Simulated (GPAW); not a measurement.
BiP (buckled honeycomb monolayer), treated twice.

The cell holds 2 atoms: 1 P and 1 Bi. Its edges and angles: a = 3.879 Å, b = 3.879 Å, c = 12.400 Å, α = 90.0°, β = 90.0°, γ = 120.0°. Vacuum lies along c.

```xyz
2
Lattice="3.8789 0.0000 0.0000 -1.9395 3.3592 0.0000 0.0000 0.0000 12.4000" Properties=species:S:1:pos:R:3
P     0.0000    2.2395    5.4613
Bi    1.9395    1.1197    6.9386
```

The structure was relaxed with PBE. The runs that relaxed it are not among those shown. Spin-orbit coupling is left out unless a run names it.

The first (GPAW, one-shot HSE06 on PBE, PAW, 6×6×1 mesh, static) moved the gap on the mesh from 1.50 eV to 2.09 eV.

**Question.** What gap does the second give (GPAW, one-shot PBE0 on PBE, PAW, 6×6×1 mesh, static)?

2.69 eV, that is +0.60 eV from the first. A hybrid holds a fixed share of exchange, and no screening is computed.

Wall times in the study that this comes from, which may hold more runs than are used here (GPAW, BiP, 2 atoms, cutoff 450 eV), all on 4 MPI ranks of Arm Neoverse V1, shared host:

| run | level | k-mesh | wall time |
| --- | --- | --- | --- |
| SCF | PBE | 9×9×1 | 6.5 s |
| hybrid levels | HSE06 on PBE | 6×6×1 | 3.5 s |
| hybrid levels | PBE0 on PBE | 6×6×1 | 3.6 s |

Each time is that of one step. Some steps read the files of earlier runs, which need not all be listed here.

[Paths, hosts, dates, memory and timing lines, banners, echoed tables and standing remarks are left out of the program output.]

[Logs are printed without paths, hosts, clocks, repeated set-up lines and the standing remarks that a program may print on its own settings, such as how far it seeks lower states.]

[Runs of the session that timed out or met a known fault of the program may be left out.]

[Hosts, paths, dates, database ids (printed as entryN), source tags and the programs' standing remarks are cut or masked in the printed files.]
